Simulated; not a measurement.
# Zn/BeO/Ru: conductance against the thickness of the layer, part 2 of 3

Wanted: T(E), the conductance and its decay constant for Zn/BeO/Ru. The lower electrode is Zn hcp(0001), the upper one Ru hcp(0001); the barrier is BeO wurtzite(0001) (whole bilayers). In the first transport cell, after relaxation, the nearest pair of electrode and barrier is Zn–O at 2.13 Å, along the normal, at the lower face and Ru–Be at 2.68 Å, along the normal, at the upper one. All share a net of side 2.685 Å, which strains the lower electrode by +0.9 %, the upper one by -1.3 % and the barrier by -0.9 %, against typed lattice constants near PBE's. The first steps treat the bulk electrodes alone.

PBE DFT, plane waves, PAW files (the session's first sound run).

So far, transmission at the Fermi level (a spin, zone mean): step 5 (the open system: T(E)) 2.4e-4. Also channels of the lower lead: step 5 0.701.

**6. Conductance, atomic planes in the barrier 4, gap between the electrodes 7.51 Å**

System of this step: Zn/BeO/Ru. The cell holds 26 atoms: 11 Zn, 2 O, 2 Be and 11 Ru. Cell: a = 2.685 Å, b = 2.685 Å, c = 68.063 Å, α = 90.0°, β = 90.0°, γ = 120.0°. Regions: left electrode, 11 atoms (11 Zn); barrier, 4 atoms (2 O and 2 Be); right electrode, 11 atoms (11 Ru). Vacuum lies along c.

The conductance needs T(E) within ten thermal energies of the Fermi level, on steps under 1.5 kT, and a finer mesh (36×36), since the current can rest on few wavevectors.

input.yaml reads:

```yaml
crystal:
  lattice:
    - [2.685, 0.0, 0.0]
    - [-1.3425, 2.3252782092, 0.0]
    - [0.0, 0.0, 68.0633785028]
  atoms:
    - { symbol: Zn, position: [0.33333333, 0.66666667, 0.1028453208] }
    - { symbol: Zn, position: [0.0, 0.0, 0.1395258926] }
    - { symbol: Zn, position: [0.33333333, 0.66666667, 0.1762064643] }
    - { symbol: Zn, position: [0.0, 0.0, 0.212887036] }
    - { symbol: Zn, position: [0.33333333, 0.66666667, 0.2495676077] }
    - { symbol: Zn, position: [0.0, 0.0, 0.2862481795] }
    - { symbol: Zn, position: [0.33333333, 0.66666667, 0.3229287512] }
    - { symbol: Zn, position: [0.0, 0.0, 0.3596093229] }
[... 14 atom lines left out ...]
    - { symbol: Ru, position: [0.0, 0.0, 0.8017695272] }
    - { symbol: Ru, position: [0.33333333, 0.66666667, 0.8335645779] }
    - { symbol: Ru, position: [0.0, 0.0, 0.8653596285] }
    - { symbol: Ru, position: [0.33333333, 0.66666667, 0.8971546792] }
kpoints:
  mp_grid: { grid: [12, 12, 1] }
scf:
  occupations: { method: fermi_dirac, width: 0.1 }
  max_iter: 150
hamiltonian:
  xc: pbe
output:
  transmission:
    kmesh: [36, 36]
    e_range: [-0.26, 0.27]
    de: 0.0375
    leads: [[4, 6], [20, 22]]
```

Command:

```
dft run input.yaml --threads 4 --pin off --max-ram 10240MiB --backend cpu --events-out ev --progress --plain --runs-dir out
```

Wall time 2.6 min (4 threads of Arm Neoverse V2, shared host); peak memory 2.6 GiB; 9.4 min of CPU time.

This step gave:

```yaml
free_energy: -102498.3053 eV
fermi_energy: 12.37 eV
transmission_at_the_fermi_level_a_spin_zone_mean: 0.01601
channels_of_the_lower_lead: 0.6613
channels_of_the_upper_lead: 1.335
potential_step_in_the_lower_lead: 31.2 meV
ballistic_conductance_of_the_lower_lead: 8.16e14 S/m²
potential_step_in_the_upper_lead: 5.4 meV
ballistic_conductance_of_the_upper_lead: 1.66e15 S/m²
junction_conductance: 2.31e13 S/m²
error_estimates_by_source_in_the_log_s_order: 0.3, 0.6, 18.2, 33.6, 14.6 %
resistance_area_product_beyond_the_leads: 0.04234 Ω um²
```

One spin. Transmission, zone mean against energy, zero at the Fermi level:

| energy (eV) | transmission, zone mean |
| --- | --- |
| -0.260 | 0.0210 |
| -0.223 | 0.0197 |
| -0.185 | 0.0194 |
| -0.147 | 0.0264 |
| -0.110 | 0.0220 |
| -0.072 | 0.0185 |
| -0.035 | 0.0193 |
| 0.003 | 0.0160 |
| 0.040 | 0.0190 |
| 0.077 | 0.0234 |
| 0.115 | 0.0174 |
| 0.152 | 0.0127 |
| 0.190 | 0.0126 |
| 0.228 | 0.0104 |
| 0.265 | 0.00885 |

One spin. Table of open channels, zone mean by energy, zero at the Fermi level:

| energy (eV) | lower lead | upper lead |
| --- | --- | --- |
| -0.260 | 0.654 | 1.41 |
| -0.223 | 0.640 | 1.38 |
| -0.185 | 0.649 | 1.47 |
| -0.147 | 0.635 | 1.45 |
| -0.110 | 0.638 | 1.43 |
| -0.072 | 0.610 | 1.35 |
| -0.035 | 0.633 | 1.35 |
| 0.003 | 0.661 | 1.33 |
| 0.040 | 0.681 | 1.31 |
| 0.077 | 0.695 | 1.31 |
| 0.115 | 0.691 | 1.39 |
| 0.152 | 0.714 | 1.33 |
| 0.190 | 0.704 | 1.33 |
| 0.228 | 0.751 | 1.31 |
| 0.265 | 0.755 | 1.32 |

Transmission over k1 and k2. At 0.0025 eV from the Fermi level; zeros and values more than six decades under the largest are shown at that floor.

log10 of the mean of each cell; the least values stand at a floor. Values, 12 rows by 16 columns:
```
-3.5 -6.3 -2.0 -2.6 -6.3 -2.5 -2.1 -3.2 -3.4 -3.8 -6.3 -1.9 -1.3 -1.8 -6.3 -3.6
-1.8 -2.5 -6.3 -5.3 -4.1 -4.1 -4.1 -4.9 -6.3 -2.4 -1.9 -2.2 -2.8 -3.1 -3.0 -2.3
-2.8 -3.5 -4.5 -2.8 -2.1 -2.0 -2.0 -2.1 -2.5 -4.3 -3.4 -2.1 -1.3 -2.1 -2.6 -1.2
-2.2 -6.3 -4.1 -2.3 -1.6 -1.4 -1.4 -1.4 -1.5 -1.9 -3.0 -5.0 -2.7 -1.8 -6.3 -1.9
-2.1 -2.4 -4.1 -2.3 -1.6 -1.3 -1.3 -1.3 -1.3 -1.4 -1.7 -2.5 -3.9 -2.0 -2.7 -6.3
-3.1 -6.3 -5.4 -2.5 -1.6 -1.3 -1.3 -0.6 -0.6 -1.2 -1.3 -1.6 -2.5 -5.4 -6.3 -3.3
-3.1 -6.3 -2.6 -4.7 -2.2 -1.5 -1.3 -1.0 -0.6 -1.0 -1.3 -1.4 -1.9 -4.0 -6.3 -2.6
-2.2 -6.3 -1.9 -2.4 -4.3 -2.4 -1.6 -1.4 -1.3 -1.3 -1.3 -1.4 -1.8 -3.9 -6.3 -2.0
-1.8 -2.1 -2.4 -1.8 -3.0 -4.7 -2.9 -1.9 -1.6 -1.5 -1.5 -1.6 -2.0 -3.8 -6.3 -6.3
-1.6 -1.5 -3.0 -1.5 -1.7 -1.9 -2.3 -4.7 -2.7 -2.4 -2.4 -2.4 -2.7 -4.7 -6.3 -2.1
-6.3 -6.3 -3.0 -2.5 -3.2 -6.3 -2.5 -3.2 -6.3 -6.3 -6.3 -6.3 -6.3 -6.3 -6.3 -2.4
-2.9 -6.3 -2.1 -1.3 -1.7 -2.1 -6.3 -3.1 -3.1 -2.4 -1.9 -2.7 -2.9 -1.8 -2.7 -3.5
```
Columns: k1 (b1) from -0.5 to 0.472; rows upwards: k2 (b2) from -0.5 to 0.472.

G = 2.3e13 S/m² (1/G = 0.0433 Ω µm²). The largest error estimate is 34 %, from the leads' potential steps. In the worse lead the potential repeats within 31 meV, which the program flags as too much for a lead, so G carries that doubt. By hand, Landauer's formula with T at one energy: G = (e²/h) ΣT / A = 3.874e-5 S × 0.0320 / 6.243 Å² = 2.0e13 S/m², with T summed over both spins. The printed value averages T over the Fermi window and is 1.2 times this.

**7. Conductance on a fine mesh, 30 atoms**

System of this step: Zn/BeO/Ru. The cell holds 30 atoms: 11 Zn, 4 O, 4 Be and 11 Ru. Its edges and angles: a = 2.685 Å, b = 2.685 Å, c = 72.495 Å, α = 90.0°, β = 90.0°, γ = 120.0°. Regions: left electrode, 11 atoms (11 Zn); barrier, 8 atoms (4 O and 4 Be); right electrode, 11 atoms (11 Ru). Vacuum lies along c.

Barrier layers are added or taken out in the middle, and the relaxed faces stay.

input.yaml reads:

```yaml
crystal:
  lattice:
    - [2.685, 0.0, 0.0]
    - [-1.3425, 2.3252782092, 0.0]
    - [0.0, 0.0, 72.4947294225]
  atoms:
    - { symbol: Zn, position: [0.33333333, 0.66666667, 0.0965587437] }
    - { symbol: Zn, position: [0.0, 0.0, 0.1309971596] }
    - { symbol: Zn, position: [0.33333333, 0.66666667, 0.1654355754] }
    - { symbol: Zn, position: [0.0, 0.0, 0.1998739912] }
    - { symbol: Zn, position: [0.33333333, 0.66666667, 0.234312407] }
    - { symbol: Zn, position: [0.0, 0.0, 0.2687508229] }
    - { symbol: Zn, position: [0.33333333, 0.66666667, 0.3031892387] }
    - { symbol: Zn, position: [0.0, 0.0, 0.3376276545] }
[... 18 atom lines left out ...]
    - { symbol: Ru, position: [0.0, 0.0, 0.8138866672] }
    - { symbol: Ru, position: [0.33333333, 0.66666667, 0.8437381969] }
    - { symbol: Ru, position: [0.0, 0.0, 0.8735897266] }
    - { symbol: Ru, position: [0.33333333, 0.66666667, 0.9034412563] }
kpoints:
  mp_grid: { grid: [12, 12, 1] }
scf:
  occupations: { method: fermi_dirac, width: 0.1 }
  max_iter: 150
hamiltonian:
  xc: pbe
output:
  transmission:
    kmesh: [36, 36]
    e_range: [-0.26, 0.27]
    de: 0.0375
    leads: [[4, 6], [24, 26]]
```

It took 3.7 min on 4 threads; peak memory 2.8 GiB.

Numbers from this step:

```yaml
free_energy: -103824.6520 eV
fermi_energy: 12.14 eV
transmission_at_the_fermi_level_a_spin_zone_mean: 1.98e-4
potential_step_in_the_lower_lead: 31.1 meV
ballistic_conductance_of_the_lower_lead: 8.17e14 S/m²
potential_step_in_the_upper_lead: 5.2 meV
junction_conductance: 2.90e11 S/m²
error_estimates_by_source_in_the_log_s_order: 0.2, 0.4, 32.7, 24.9, 23.9 %
resistance_area_product_beyond_the_leads: 3.444 Ω um²
```

One spin. Table of transmission, zone mean by energy, zero at the Fermi level:

| energy (eV) | transmission, zone mean |
| --- | --- |
| -0.260 | 3.5e-4 |
| -0.223 | 3.2e-4 |
| -0.185 | 3.4e-4 |
| -0.147 | 2.9e-4 |
| -0.110 | 2.9e-4 |
| -0.072 | 2.7e-4 |
| -0.035 | 2.7e-4 |
| 0.003 | 2.0e-4 |
| 0.040 | 2.0e-4 |
| 0.077 | 1.9e-4 |
| 0.115 | 1.8e-4 |
| 0.152 | 1.2e-4 |
| 0.190 | 1.2e-4 |
| 0.228 | 1.0e-4 |
| 0.265 | 9.5e-5 |

One spin. Open channels, zone mean against energy, zero at the Fermi level:

| energy (eV) | lower lead | upper lead |
| --- | --- | --- |
| -0.260 | 0.644 | 1.41 |
| -0.223 | 0.640 | 1.38 |
| -0.185 | 0.649 | 1.47 |
| -0.147 | 0.635 | 1.46 |
| -0.110 | 0.638 | 1.43 |
| -0.072 | 0.613 | 1.35 |
| -0.035 | 0.633 | 1.35 |
| 0.003 | 0.661 | 1.33 |
| 0.040 | 0.681 | 1.31 |
| 0.077 | 0.695 | 1.31 |
| 0.115 | 0.691 | 1.39 |
| 0.152 | 0.714 | 1.33 |
| 0.190 | 0.704 | 1.33 |
| 0.228 | 0.751 | 1.31 |
| 0.265 | 0.755 | 1.32 |

Transmission over k1 and k2. At 0.0025 eV from the Fermi level; zeros and values more than six decades under the largest are shown at that floor.

log10 of the mean of each cell; the least values stand at a floor. Values, 12 rows by 16 columns:
```
-5.8 -7.9 -4.5 -4.9 -7.9 -5.0 -4.5 -5.8 -5.7 -6.0 -7.9 -4.7 -3.7 -4.3 -7.9 -5.9
-4.5 -4.9 -7.9 -6.5 -6.1 -7.0 -6.2 -6.3 -7.9 -4.9 -4.5 -4.9 -5.3 -5.6 -5.5 -4.9
-5.4 -5.4 -6.2 -5.0 -5.1 -5.5 -5.4 -5.1 -4.9 -6.1 -5.2 -4.9 -3.8 -4.5 -5.0 -3.7
-4.9 -7.9 -6.6 -5.4 -4.7 -3.9 -3.7 -3.7 -4.2 -5.0 -6.1 -7.9 -5.4 -4.5 -7.9 -4.7
-4.6 -4.8 -6.2 -5.6 -4.3 -3.4 -3.2 -3.1 -3.2 -3.6 -4.5 -5.7 -5.7 -4.5 -5.3 -7.9
-5.4 -7.9 -6.6 -4.9 -4.6 -3.5 -3.1 -2.1 -2.1 -3.1 -3.5 -4.5 -4.9 -6.6 -7.9 -5.5
-5.3 -7.9 -5.2 -6.1 -5.1 -4.1 -3.4 -2.6 -2.2 -2.6 -3.2 -3.9 -5.1 -5.8 -7.9 -5.2
-5.0 -7.9 -4.5 -4.8 -6.5 -5.7 -4.4 -3.6 -3.3 -3.2 -3.3 -3.9 -5.3 -6.0 -7.9 -4.5
-4.5 -4.5 -5.0 -4.3 -6.3 -7.4 -5.7 -5.0 -4.4 -4.1 -4.1 -4.6 -5.0 -5.8 -7.9 -7.9
-4.1 -3.9 -5.5 -3.9 -4.2 -4.6 -4.7 -6.1 -5.0 -5.4 -5.8 -5.4 -5.0 -6.0 -7.9 -4.5
-7.9 -7.9 -5.5 -5.0 -5.7 -7.9 -5.1 -5.8 -7.9 -7.9 -7.9 -7.9 -7.9 -7.9 -7.9 -5.0
-5.1 -7.9 -4.8 -3.7 -4.3 -4.8 -7.9 -5.3 -5.4 -4.9 -4.4 -5.3 -5.5 -4.3 -5.3 -5.8
```
Columns: k1 (b1) from -0.5 to 0.472; rows upwards: k2 (b2) from -0.5 to 0.472.

G = 2.9e11 S/m² (1/G = 3.45 Ω µm²), 0.013 times the step before of this kind. The largest error estimate is 33 %, from the mesh across the current. In the worse lead the potential repeats within 31 meV, which the program flags as too much for a lead, so G carries that doubt.

**8. Conductance on a fine mesh, atomic planes in the barrier 12, gap between the electrodes 16.37 Å**

System of this step: Zn/BeO/Ru. The cell holds 34 atoms: 11 Zn, 6 O, 6 Be and 11 Ru. Its edges and angles: a = 2.685 Å, b = 2.685 Å, c = 76.926 Å, α = 90.0°, β = 90.0°, γ = 120.0°. Regions: left electrode, 11 atoms (11 Zn); barrier, 12 atoms (6 O and 6 Be); right electrode, 11 atoms (11 Ru). Vacuum lies along c.

input.yaml reads:

```yaml
crystal:
  lattice:
    - [2.685, 0.0, 0.0]
    - [-1.3425, 2.3252782092, 0.0]
    - [0.0, 0.0, 76.9260803423]
  atoms:
    - { symbol: Zn, position: [0.33333333, 0.66666667, 0.0909964471] }
    - { symbol: Zn, position: [0.0, 0.0, 0.1234510272] }
    - { symbol: Zn, position: [0.33333333, 0.66666667, 0.1559056073] }
    - { symbol: Zn, position: [0.0, 0.0, 0.1883601874] }
    - { symbol: Zn, position: [0.33333333, 0.66666667, 0.2208147675] }
    - { symbol: Zn, position: [0.0, 0.0, 0.2532693476] }
    - { symbol: Zn, position: [0.33333333, 0.66666667, 0.2857239277] }
    - { symbol: Zn, position: [0.0, 0.0, 0.3181785079] }
[... 22 atom lines left out ...]
    - { symbol: Ru, position: [0.0, 0.0, 0.824607784] }
    - { symbol: Ru, position: [0.33333333, 0.66666667, 0.852739707] }
    - { symbol: Ru, position: [0.0, 0.0, 0.8808716299] }
    - { symbol: Ru, position: [0.33333333, 0.66666667, 0.9090035529] }
kpoints:
  mp_grid: { grid: [12, 12, 1] }
scf:
  occupations: { method: fermi_dirac, width: 0.1 }
  max_iter: 150
hamiltonian:
  xc: pbe
output:
  transmission:
    kmesh: [36, 36]
    e_range: [-0.26, 0.27]
    de: 0.0375
    leads: [[4, 6], [28, 30]]
```

Elapsed: 3.4 min, on 4 threads; peak memory 3 GiB.

One spin. The transmission, zone mean by energy, zero at the Fermi level:

| energy (eV) | transmission, zone mean |
| --- | --- |
| -0.260 | 7.7e-6 |
| -0.223 | 7.0e-6 |
| -0.185 | 6.6e-6 |
| -0.147 | 6.3e-6 |
| -0.110 | 6.1e-6 |
| -0.072 | 5.8e-6 |
| -0.035 | 5.7e-6 |
| 0.003 | 3.9e-6 |
| 0.040 | 3.9e-6 |
| 0.077 | 3.5e-6 |
| 0.115 | 3.2e-6 |
| 0.152 | 2.0e-6 |
| 0.190 | 1.9e-6 |
| 0.228 | 1.7e-6 |
| 0.265 | 1.6e-6 |

G = 5.8e9 S/m² (1/G = 172 Ω µm²), 0.020 times the step before of this kind. The largest error estimate is 38 %, from the mesh across the current. In the worse lead the potential repeats within 31 meV, which the program flags as too much for a lead, so G carries that doubt.

**9. The series together**

Times are for 4 threads of Arm Neoverse V2, shared host. The runs compared:

| no. | gap between the electrodes (Å) | junction conductance (S/m²) | resistance-area product beyond the leads (Ω um²) | time | memory (GiB) |
| --- | --- | --- | --- | --- | --- |
| 1 | 7.51 | 2.31e13 | 0.04234 | 2.6 min | 2.6 |
| 2 | 11.94 | 2.90e11 | 3.444 | 3.7 min | 2.8 |
| 3 | 16.37 | 5.82e9 | 171.9 | 3.4 min | 3.0 |

The runs together. Table of transmission, zone mean by energy, zero at the Fermi level:

| energy (eV) | 7.51 | 11.94 | 16.37 |
| --- | --- | --- | --- |
| -0.260 | 0.0210 | 3.5e-4 | 7.7e-6 |
| -0.223 | 0.0197 | 3.2e-4 | 7.0e-6 |
| -0.185 | 0.0194 | 3.4e-4 | 6.6e-6 |
| -0.147 | 0.0264 | 2.9e-4 | 6.3e-6 |
| -0.110 | 0.0220 | 2.9e-4 | 6.1e-6 |
| -0.072 | 0.0185 | 2.7e-4 | 5.8e-6 |
| -0.035 | 0.0193 | 2.7e-4 | 5.7e-6 |
| 0.003 | 0.0160 | 2.0e-4 | 3.9e-6 |
| 0.040 | 0.0190 | 2.0e-4 | 3.9e-6 |
| 0.077 | 0.0234 | 1.9e-4 | 3.5e-6 |
| 0.115 | 0.0174 | 1.8e-4 | 3.2e-6 |
| 0.152 | 0.0127 | 1.2e-4 | 2.0e-6 |
| 0.190 | 0.0126 | 1.2e-4 | 1.9e-6 |
| 0.228 | 0.0104 | 1.0e-4 | 1.7e-6 |
| 0.265 | 0.00885 | 9.5e-5 | 1.6e-6 |

**10. Decay with thickness**

This step: Fit of the logarithm of the conductance against the barrier's thickness, from PBE DFT, plane waves, PAW files.

No new run: the logarithm is fitted against the thickness.

This step gave:

```
decay constant of the conductance : 0.94 Å⁻¹
r.m.s. misfit of ln G             : 0.11
```

From the end points alone, β = ln(2.31e+13 / 5.82e+09) / 8.86 Å = 8.29 / 8.86 Å = 0.94 Å⁻¹.

(Part 2 of 3 ends here.)

[Logs are printed without paths, hosts, clocks, repeated set-up lines and the standing remarks that a program may print on its own settings, such as how far it seeks lower states.]

[Hosts, paths, dates, database ids (printed as entryN), source tags and the programs' standing remarks are cut or masked in the printed files.]
